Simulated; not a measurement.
# Simulated STM of Cu(100)-c(2x2)-Pb, hollow site, part 2 of 3

Wanted: filled- and empty-state images of Cu(100)-c(2x2)-Pb, hollow site.

Plane-wave DFT, LDA, built-in PAW (the session's first sound run).

So far, work function, upper face (eV): step 2 (relaxation) 4.34.

## Step 3: Band densities for the images

This step: plane-wave DFT, LDA, built-in PAW; Tersoff-Hamann images.

In the Tersoff-Hamann model the current follows the density of the states between the Fermi level and the bias, at the tip's place. That density is a faint tail, so the mesh is dense, empty bands are added and converged tightly, and narrow windows give the spectrum.

Input file input.yaml:

```yaml
crystal:
  lattice:
    - [3.61, 0.0, 0.0]
    - [0.0, 3.61, 0.0]
    - [0.0, 0.0, 24.6012092764]
  atoms:
    - { symbol: Cu, position: [0.0, 0.5, 0.3455114708] }
    - { symbol: Cu, position: [0.5, 0.0, 0.3455114708] }
    - { symbol: Cu, position: [0.0, 0.0, 0.4188818478] }
    - { symbol: Cu, position: [0.5, 0.5, 0.4188818478] }
    - { symbol: Cu, position: [0.0, 0.5, 0.4869531592] }
    - { symbol: Cu, position: [0.5, 0.0, 0.4877491809] }
    - { symbol: Cu, position: [0.0, 0.0, 0.5559875261] }
    - { symbol: Cu, position: [0.5, 0.5, 0.5559875261] }
    - { symbol: Pb, position: [0.5, 0.0, 0.6403995276] }
kpoints:
  mp_grid: { grid: [16, 16, 1] }
hamiltonian:
  xc: lda
scf:
  occupations: { method: fermi_dirac, width: 0.05 }
  convergence: { dr2_threshold: 1.0e-09 }
  n_extra_bands: 20
efield:
  axis: 3
  dipole_correction: true
  ramp_position: 0.97
  ramp_width: 0.06
output:
  band_densities:
    - { e_range: [-0.2, 0] }
    - { e_range: [-0.7, 0] }
    - { e_range: [-1.5, 0] }
    - { e_range: [0, 0.2] }
    - { e_range: [0, 0.7] }
    - { e_range: [0, 1.5] }
    - { e_range: [-2.0, -1.8] }
    - { e_range: [-1.8, -1.6] }
    - { e_range: [-1.6, -1.4] }
    - { e_range: [-1.4, -1.2] }
    - { e_range: [-1.2, -1.0] }
    - { e_range: [-1.0, -0.8] }
    - { e_range: [-0.8, -0.6] }
    - { e_range: [-0.6, -0.4] }
    - { e_range: [-0.4, -0.2] }
    - { e_range: [0.2, 0.4] }
    - { e_range: [0.4, 0.6] }
    - { e_range: [0.6, 0.8] }
    - { e_range: [0.8, 1.0] }
    - { e_range: [1.0, 1.2] }
    - { e_range: [1.2, 1.4] }
    - { e_range: [1.4, 1.6] }
    - { e_range: [1.6, 1.8] }
    - { e_range: [1.8, 2.0] }
  band_residual_tolerance: 0.0001
  dos: { projected: true, e_range: [-5, 4] }
  write_potential: true
  write_density: true
  volumetric_format: npy
```

Launch:

```sh
> dft run input.yaml --threads 4 --pin off --max-ram 6144MiB --backend cpu --events-out ev --progress --plain --runs-dir out
```

Numbers of over 12 decimals in the logs are rounded to 6 here.

Log:

```text
[...]
Crystal: 9 atoms, lattice volume = 320.605 Å³
Basis set: ecut = 420 eV, 6219 PW (Γ)
Bands: 103, of which v1, the nominal top of the filled ones, is band 83 counted from 1 (82 counted from 0)
Symmetry: 8 space group operations
[...]
k-points: 45 of 256
[...]
SCF iter   1: F=—  HF=-64045.473481 eV  |F-HF|=—  |Δ(HF+E_count)|=         —  Δρ=1.21e-2  dr2=4.79e-1  ethr=1.77e-3  p=0.014 e·Å  D=7.63e-3 V/Å  ΔV_dip=-0.19 eV  dr2_dipole=1.46e-1  V_vac-E_F(+/−)=4.52/4.71 eV  ⟨swp⟩=8.2  Hψ=20815  notcnv=0  defer=301
[...]
SCF iter  14: F=-64045.413449 eV  HF=-64045.413449 eV  |F-HF|=3.84e-9  |Δ(HF+E_count)|=   1.43e-9  Δρ=3.83e-7  dr2=7.40e-10  ethr=1.00e-12  p=0.038 e·Å  D=2.15e-2 V/Å  ΔV_dip=-0.53 eV  dr2_dipole=9.46e-11  V_vac-E_F(+/−)=4.40/4.93 eV  ⟨swp⟩=18.0  Hψ=22279  notcnv=0
SCF 1 converged in 14 iterations: F = -64045.413449 eV  dr2 = 7.40e-10
[...]
SCF converged after 14 iterations
Free energy (F): -64045.413449 eV
[...]
Internal energy: -64045.380194 eV  (E = F + TS)
E sigma→0 (E₀):  -64045.396822 eV
Entropy (-TS):   -0.033255 eV (-3.695 meV/atom)
Fermi energy:    2.982398 eV
Dipole field:    D = 0.021512 V/Å  (p = 0.038114 e·Å, saw-weighted, corrected)
Work function:   Φ+ = 4.3977 eV   Φ− = 4.9269 eV
[...]
--- Band table (eV; the first three rows and the last of 45) ---
  k-point 0: bands = [... 79 lower, 1.4961, 1.8776, 2.1068, 3.9068, 4.7185, 4.7185, 6.5582, 6.5582, ... 16 higher]
  k-point 1: bands = [... 79 lower, 1.4890, 1.8411, 2.1975, 3.9978, 4.3920, 4.8267, 6.0636, 6.6237, ... 16 higher]
  k-point 2: bands = [... 79 lower, 1.4663, 1.7458, 2.4342, 3.6091, 4.2773, 5.1265, 5.1299, 6.7340, ... 16 higher]
  k-point 44: bands = [... 79 lower, 1.9544, 2.2367, 2.3929, 2.3929, 2.4315, 2.5859, 2.6053, 2.9012, ... 16 higher]
--- Band densities, each state counted as filled ---
  window                                       electrons  max residual (eV)  cut levels
  e_range: [-0.2, 0]                            0.671875             4.9e-6           0
  e_range: [-0.7, 0]                            2.460938             4.9e-6           0
  e_range: [-1.5, 0]                            5.882812             4.9e-6           0
  e_range: [0, 0.2]                             0.765625             2.6e-5           0
  e_range: [0, 0.7]                             2.140625             3.5e-5           0
  e_range: [0, 1.5]                             4.726562             3.5e-5           0
  e_range: [-2, -1.8]                           6.476562             2.1e-6           0
  e_range: [-1.8, -1.6]                         5.765625             2.4e-6           0
  e_range: [-1.6, -1.4]                         3.085938             2.3e-6           0
  e_range: [-1.4, -1.2]                         1.296875             1.9e-6           0
  e_range: [-1.2, -1]                           0.898438             2.3e-6           0
  e_range: [-1, -0.8]                           0.507812             1.9e-6           0
  e_range: [-0.8, -0.6]                         0.992188             1.9e-6           0
  e_range: [-0.6, -0.4]                         0.648438             1.9e-6           0
  e_range: [-0.4, -0.2]                         0.515625             1.8e-6           0
  e_range: [0.2, 0.4]                           0.656250             3.5e-5           0
  e_range: [0.4, 0.6]                           0.500000             2.9e-5           0
  e_range: [0.6, 0.8]                           0.500000             2.0e-5           0
  e_range: [0.8, 1]                             0.460938             1.1e-5           0
  e_range: [1, 1.2]                             1.062500             1.9e-5           0
  e_range: [1.2, 1.4]                           0.656250             1.2e-5           0
  e_range: [1.4, 1.6]                           0.312500             1.2e-5           0
  e_range: [1.6, 1.8]                           0.359375             1.3e-5           0
  e_range: [1.8, 2]                             0.562500             1.4e-5           0
```

Run time: 69 s. Hardware: 4 threads of Arm Neoverse V2, shared host; peak memory 1.9 GiB; 4.5 min of CPU time.

Numbers from this step:

```yaml
energy_at_zero_smearing: -64045.3968 eV
work_function_upper_face: 4.398 eV
work_function_lower_face: 4.927 eV
dipole_along_the_normal: 0.03811 e·Å
decay_constant_at_minus_0p2_v: 1.117 Å⁻¹
decay_constant_at_minus_0p7_v: 1.151 Å⁻¹
decay_constant_at_minus_1p5_v: 1.173 Å⁻¹
decay_constant_at_plus_0p2_v: 1.200 Å⁻¹
decay_constant_at_plus_0p7_v: 1.112 Å⁻¹
decay_constant_at_plus_1p5_v: 1.023 Å⁻¹
step_between_the_vacuum_levels: -0.5292 eV
```

Tip height over the top atom over a1 and a2. Constant current at the density 2.931e-04 e/Å^3, sample bias +0.7 V.

Ten even steps from '_' (2.71 Å) to '@' (3.18 Å):
```
++++++****####%%%%@@@@@@@@@@@@@@@@%%%%####****++++
++++++****####%%%%@@@@@@@@@@@@@@@@%%%%####****++++
==++++++****####%%%%@@@@@@@@@@@@%%%%####****++++++
======++++**####%%%%%%@@@@@@@@%%%%%%####**++++====
--======++++**####%%%%%%%%%%%%%%%%####**++++======
------====++****######%%%%%%%%######****++====----
::::----====++++****############****++++====----::
..::::::--====++++******####******++++====--::::::
......::::--====++++************++++====--::::....
____....::::--====++++++****++++++====--::::....__
______....::----====++++++++++++====----::....____
______....::----====++++++++++++====----::....____
______....::----====++++++++++++====----::....____
______....::----====++++++++++++====----::....____
____....::::--====++++++****++++++====--::::....__
......::::--====++++************++++====--::::....
..::::::--====++++******####******++++====--::::::
::::----====++++****############****++++====----::
------====++****######%%%%%%%%######****++====----
--======++++**####%%%%%%%%%%%%%%%%####**++++======
======++++**####%%%%%%@@@@@@@@%%%%%%####**++++====
==++++++****####%%%%@@@@@@@@@@@@%%%%####****++++++
++++++****####%%%%@@@@@@@@@@@@@@@@%%%%####****++++
++++++****####%%%%@@@@@@@@@@@@@@@@%%%%####****++++
++++++****####%%%%@@@@@@@@@@@@@@@@%%%%####****++++
```
Columns: a1 from 0 to 0.96; rows upwards: a2 from 0 to 0.96.

Tip height over the top atom over a1 and a2. Constant current at the density 3.888e-05 e/Å^3, sample bias +1.5 V.

Ten even steps from '_' (4.42 Å) to '@' (4.57 Å):
```
====++++****##%%%%@@@@@@@@@@@@@@@@%%%%##****++++==
====++++++**####%%%%@@@@@@@@@@@@%%%%####**++++++==
======++++****##%%%%%%@@@@@@@@%%%%%%##****++++====
----====++++**####%%%%%%%%%%%%%%%%####**++++====--
------====++++**######%%%%%%%%######**++++====----
::::----====++++****############****++++====----::
::::::::--====++++****########****++++====--::::::
......::::--====++++************++++====--::::....
__......::::--====++++++++++++++++====--::::......
______....::::--====++++++++++++====--::::....____
________....::----======++++======----::....______
________....::----================----::....______
________....::----================----::....______
________....::----======++++======----::....______
______....::::--====++++++++++++====--::::....____
__......::::--====++++++++++++++++====--::::......
......::::--====++++************++++====--::::....
::::::::--====++++****########****++++====--::::::
::::----====++++****############****++++====----::
------====++++**######%%%%%%%%######**++++====----
----====++++**####%%%%%%%%%%%%%%%%####**++++====--
======++++****##%%%%%%@@@@@@@@%%%%%%##****++++====
====++++++**####%%%%@@@@@@@@@@@@%%%%####**++++++==
====++++****##%%%%@@@@@@@@@@@@@@@@%%%%##****++++==
==++++++****##%%%%@@@@@@@@@@@@@@@@%%%%##****++++++
```
Columns: a1 from 0 to 0.96; rows upwards: a2 from 0 to 0.96.

Tip height over the top atom over a1 and a2. Constant current at the density 1.284e-04 e/Å^3, sample bias -0.2 V.

Ten even steps from '0' (2.81 Å) to '9' (3.15 Å):
```
4555667889999999988766555
4455667889999999988766554
4445567788999999887765544
4444566778889988877665444
3334456677888888776654433
2333445667777777766544333
2223344566677776665443322
1122334455666666554433221
1111233445566665544332111
0001123344555555443321100
0001122344455554443221100
0000122334445544433221000
0000122334445544433221000
0001122344455554443221100
0001123344555555443321100
1111233445566665544332111
1122334455666666554433221
2223344566677776665443322
2333445667777777766544333
3334456677888888776654433
4444566778889988877665444
4445567788999999887765544
4455667889999999988766554
4555667889999999988766555
5555677889999999988776555
```
Columns: a1 from 0 to 0.96; rows upwards: a2 from 0 to 0.96.

Tip height over the top atom over a1 and a2. Constant current at the density 4.634e-06 e/Å^3, sample bias -0.2 V.

Ten even steps from '_' (4.44 Å) to '@' (4.55 Å):
```
====++++****##%%%%@@@@@@@@@@@@@@@@%%%%##****++++==
====++++++**####%%%%@@@@@@@@@@@@%%%%####**++++++==
======++++****##%%%%%%@@@@@@@@%%%%%%##****++++====
----====++++**####%%%%%%%%%%%%%%%%####**++++====--
------====++++**######%%%%%%%%######**++++====----
::::----====++++****############****++++====----::
::::::::----==++++****########****++++==----::::::
......::::----==++++************++++==----::::....
__......::::--====++++++++++++++++====--::::......
______....::::--====++++++++++++====--::::....____
________....::----======++++======----::....______
________....::----================----::....______
________....::----================----::....______
________....::----======++++======----::....______
______....::::--====++++++++++++====--::::....____
__......::::--====++++++++++++++++====--::::......
......::::----==++++************++++==----::::....
::::::::----==++++****########****++++==----::::::
::::----====++++****############****++++====----::
------====++++**######%%%%%%%%######**++++====----
----====++++**####%%%%%%%%%%%%%%%%####**++++====--
======++++****##%%%%%%@@@@@@@@%%%%%%##****++++====
====++++++**####%%%%@@@@@@@@@@@@%%%%####**++++++==
====++++****##%%%%@@@@@@@@@@@@@@@@%%%%##****++++==
==++++++****##%%%%@@@@@@@@@@@@@@@@%%%%##****++++++
```
Columns: a1 from 0 to 0.96; rows upwards: a2 from 0 to 0.96.

Density over a1 and a2. Constant height 4.5 Å over the top atom, sample bias -1.5 V.

Values in units of 1e-5 e/Å³, 12 rows by 16 columns, each cell a mean:
```
1.4 1.4 1.4 1.5 1.5 1.6 1.6 1.6 1.6 1.6 1.6 1.6 1.5 1.5 1.4 1.4
1.4 1.4 1.4 1.4 1.5 1.5 1.6 1.6 1.6 1.6 1.6 1.5 1.5 1.4 1.4 1.4
1.3 1.3 1.4 1.4 1.4 1.5 1.5 1.5 1.5 1.5 1.5 1.5 1.4 1.4 1.3 1.3
1.3 1.3 1.3 1.3 1.4 1.4 1.5 1.5 1.5 1.5 1.4 1.4 1.4 1.3 1.3 1.3
1.2 1.2 1.3 1.3 1.3 1.4 1.4 1.4 1.4 1.4 1.4 1.4 1.3 1.3 1.3 1.2
1.2 1.2 1.3 1.3 1.3 1.4 1.4 1.4 1.4 1.4 1.4 1.3 1.3 1.3 1.2 1.2
1.2 1.2 1.3 1.3 1.3 1.4 1.4 1.4 1.4 1.4 1.4 1.3 1.3 1.3 1.2 1.2
1.3 1.3 1.3 1.3 1.4 1.4 1.4 1.4 1.4 1.4 1.4 1.4 1.3 1.3 1.3 1.3
1.3 1.3 1.3 1.4 1.4 1.4 1.5 1.5 1.5 1.5 1.5 1.4 1.4 1.4 1.3 1.3
1.3 1.4 1.4 1.4 1.5 1.5 1.5 1.6 1.6 1.6 1.5 1.5 1.4 1.4 1.4 1.3
1.4 1.4 1.4 1.5 1.5 1.6 1.6 1.6 1.6 1.6 1.6 1.5 1.5 1.4 1.4 1.4
1.4 1.4 1.4 1.5 1.5 1.6 1.6 1.6 1.6 1.6 1.6 1.6 1.5 1.5 1.4 1.4
```
Columns: a1 from 0 to 0.96; rows upwards: a2 from 0 to 0.96.

The local density of states 4 A over the top atom by energy, zero at the Fermi level; values in e/(Å³ eV):

```
energy (eV)  mean over the cell  over Pb (atom 9)  over Cu (atom 7)
      -1.90              8.3e-6            1.2e-5            7.8e-6
      -1.70              1.0e-5            1.4e-5            1.0e-5
      -1.50              8.6e-6            1.1e-5            8.3e-6
      -1.30              1.4e-5            2.0e-5            1.4e-5
      -1.10              1.1e-5            1.7e-5            1.1e-5
      -0.90              9.7e-6            1.3e-5            9.5e-6
      -0.70              4.5e-5            5.8e-5            4.4e-5
      -0.50              5.0e-5            6.1e-5            4.9e-5
      -0.30              2.7e-5            3.2e-5            2.6e-5
      -0.10              7.2e-5            8.5e-5            7.1e-5
       0.10              3.6e-5            5.6e-5            3.4e-5
       0.30              5.2e-5            5.7e-5            5.2e-5
       0.50              4.7e-5            6.3e-5            4.7e-5
       0.70              4.7e-5            6.4e-5            4.6e-5
       0.90              2.8e-5            2.9e-5            2.8e-5
       1.10              1.9e-4            2.3e-4            1.8e-4
       1.30              1.5e-4            1.8e-4            1.4e-4
       1.50              1.9e-5            1.9e-5            1.9e-5
       1.70              1.2e-4            1.3e-4            1.2e-4
       1.90              1.2e-4            1.3e-4            1.1e-4
```

States from -1.5 to 0 eV. The planar mean of the window's density by height over the top atom:

```
height over the top atom (Å)  planar mean of the window's density (e/Å³)
                        1.50                                      0.0117
                        1.75                                     0.00725
                        2.00                                     0.00435
                        2.25                                     0.00254
                        2.50                                     0.00147
                        2.75                                      8.4e-4
                        3.00                                      4.7e-4
                        3.25                                      2.7e-4
                        3.50                                      1.5e-4
                        3.75                                      8.3e-5
                        4.00                                      4.6e-5
                        4.25                                      2.6e-5
                        4.50                                      1.4e-5
                        4.75                                      7.8e-6
                        5.00                                      4.3e-6
                        5.25                                      2.4e-6
                        5.50                                      1.3e-6
                        5.75                                      7.4e-7
                        6.00                                      4.1e-7
                        6.25                                      2.3e-7
                        6.50                                      1.3e-7
                        6.75                                      7.0e-8
                        7.00                                      3.9e-8
```

Projected DOS per atom over height of the atomic layer and energy from the Fermi level. Layers: Cu2 Cu2 Cu2 Cu2 Pb from below.

Ten even steps from '0' (0.06 states/eV) to '9' (5.98 states/eV), each cell a mean:
```
00000
00000
00000
00000
00001
00000
00001
00001
00001
00001
00001
00001
10001
73210
95640
74560
43360
45680
24230
13230
14420
02220
```
Columns: height of the atomic layer (Å) from 8.5 to 15.8 (not evenly spaced); rows upwards: energy from the Fermi level (eV) from -4.97 to 3.92.

Band density in the ca plane at fractional y = 0.000, with atoms of Cu and Pb within 0.2 Å of it.

Ten steps, logarithmic in the rise over the least value, from '0' (0.00 Å⁻³) to '9' (0.11 Å⁻³), each cell a mean:
```
11222222368743222358743333332210000000000000
12233322233322223334434444443211000000000000
12344432222223443333334433344321000000000000
12445863111234785322334345434321000000000000
13456973111235896322334355534321000000000000
12344652111233664322334334344321000000000000
12333322222223333333334433343321000000000000
11233222356532223346543443333211000000000000
11222222479843222369953333332210000000000000
```
Columns run along c (16.0 Å, from fractional 0.27 to 0.92 of the cell), rows up along a (3.6 Å). Atoms in or near the plane, at fractional coordinates: Cu at (0.35, 0.50), Cu at (0.42, 0.00), Cu at (0.49, 0.50), Cu at (0.56, 0.00), Pb at (0.64, 0.50).

Band density in the ca plane at fractional y = 0.000, with atoms of Cu and Pb within 0.2 Å of it.

Ten steps, logarithmic in the rise over the least value, from '0' (0.00 Å⁻³) to '9' (0.45 Å⁻³), each cell a mean:
```
01122222268632222258743333332110000000000000
01122222233222222234333333333210000000000000
01223321122222332223333322343311000000000000
01235762112233675222333244334321000000000000
01246873112234786222333244434321000000000000
01234541112223553222333233344321000000000000
01222222222222222233333333343210000000000000
01122222245422222246533333332210000000000000
01122222379732222369953333322110000000000000
```
Columns run along c (16.0 Å, from fractional 0.27 to 0.92 of the cell), rows up along a (3.6 Å). Atoms in or near the plane, at fractional coordinates: Cu at (0.35, 0.50), Cu at (0.42, 0.00), Cu at (0.49, 0.50), Cu at (0.56, 0.00), Pb at (0.64, 0.50).

[end of part 2 of 3]

[Logs are printed without paths, hosts, clocks, repeated set-up lines and the standing remarks that a program may print on its own settings, such as how far it seeks lower states.]

[Hosts, paths, dates, database ids (printed as entryN), source tags and the programs' standing remarks are cut or masked in the printed files.]
